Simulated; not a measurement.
Entries from a set of simulations; values are calculated unless marked as measured.

```
The 1T-PtSe2 monolayer between two gates
1.0
     3.70647    0.00000    0.00000
    -1.85324    3.20990    0.00000
     0.00000    0.00000   34.94945
Se Pt
2 1
Direct
  0.66667 0.33333 0.46210
  0.33333 0.66667 0.53790
  0.00000 0.00000 0.50000
# method: plane-wave DFT, PBE-D3(BJ), built-in PAW (and 1 further level or step)
# program: unnamed code
# settings of one run: cutoff 420 eV, 42×42×1 k-mesh, Fermi-Dirac occupations, smearing width 0.02585 eV, 1 layers, stack 1T-PtSe2 monolayer, gates two, alike, added electrons 0, PAW set soft 2, distance from the layer to a gate 5 Å
# cost: 12 runs, 17 min in all on 4 threads of Arm Neoverse V1, shared host (the runs of this entry)
# notes: The program’s warnings: xc potential rough in thin density. Spin-orbit coupling is left out, which matters for the bands of elements this heavy.
# gap with uncharged gates: 1.36 eV
# gate voltage at 10×10¹³ holes per cm²: -4.26 V
# Fermi level shift at 10×10¹³ holes per cm²: -0.75 eV
# gate voltage at 10×10¹³ electrons per cm²: +4.09 V
# Fermi level shift at 10×10¹³ electrons per cm²: +0.72 eV
# total capacitance near 8×10¹³ holes per cm²: 4.46 µF/cm²
# mean quantum capacitance near 2×10¹³ holes per cm²: 78 µF/cm²
```

[Logs are printed without paths, hosts, clocks, repeated set-up lines and the standing remarks that a program may print on its own settings, such as how far it seeks lower states.]

[Hosts, paths, dates, database ids (printed as entryN), source tags and the programs' standing remarks are cut or masked in the printed files.]

[Maps of the electrostatic potential energy from the program leave out the sawtooth potential of an applied field or a dipole correction, so their vacuum need not be flat; planar profiles and work functions include it.]
